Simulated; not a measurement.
# Calculated records

### W2N monolayer: phonons and vibrational spectra

The cell holds 3 atoms: 1 N and 2 W. Its edges and angles: a = 2.757 Å, b = 2.757 Å, c = 28.600 Å, α = 90.0°, β = 90.0°, γ = 120.0°. It derives from W2N. Vacuum lies along c.

```xyz
3
Lattice="2.7570 0.0000 0.0000 -1.3785 2.3876 0.0000 0.0000 0.0000 28.6000" Properties=species:S:1:pos:R:3
N     0.0000    0.0000   10.0000
W     0.0000    1.5918   11.4380
W     1.3785    0.7959    8.5620
```

* method: DFT PBEsol, scalar-relativistic, plane waves, PAW; PAW set soft_1
* program: unnamed code
* settings of one run: cutoff 420 eV, 18×18×1 k-mesh, 6×6×1 q-mesh, Methfessel-Paxton occupations, smearing width 0.2 eV, PAW set soft 1
* cost: 2 runs, 19 min in all on 4 threads of Arm Neoverse V1, shared host (the runs of this entry)
* notes: Values taken over the cell’s volume include its vacuum. The program’s warnings: eigensolver not converged, symmetry narrowed by fft grid and vibrations at or below zero. With no gap, or one that is small against the smearing, the frequencies hang on the k mesh and the smearing, most of all near Kohn anomalies. The phonon runs are without spin polarisation, although the cell has an odd electron count. In a sheet or slab the interpolated bending branch near Γ is rough, since the rotational sum rule isn’t imposed. Spin-orbit coupling is left out, which can matter for the heavy elements here. The PAW files were made for PBE and serve the other functionals too. A phonon run warned that its eigensolver left some bands unconverged in a pass. The starting cell was built on a prototype and not taken from a measurement. These are harmonic frequencies at zero temperature: anharmonic shifts, linewidths and thermal expansion are left out.
* space group (within 0.01 Å): P-3m1
* area per atom: 2.19 Å²
* electronic character: no gap on this mesh
* highest optical mode at the zone centre (no LO-TO term): 609 cm⁻¹
* lowest optical zone-centre mode: 93.1 cm⁻¹
* lowest mode on the q mesh (acoustic modes at Γ apart): -81.2 cm⁻¹
* highest frequency on the path or at a solved wavevector: 609 cm⁻¹
* imaginary modes on the 6×6×1 q mesh: yes

Modes are clearly imaginary (beyond 10i cm⁻¹) at 2 of the 7 irreducible wavevectors, most at q = (0, -0.5, 0) (81.2i cm⁻¹), so this structure is not a minimum of the energy. The optical modes at Γ span 93 to 609 cm⁻¹.

[Logs are printed without paths, hosts, clocks, repeated set-up lines and the standing remarks that a program may print on its own settings, such as how far it seeks lower states.]

[Hosts, paths, dates, database ids (printed as entryN), source tags and the programs' standing remarks are cut or masked in the printed files.]
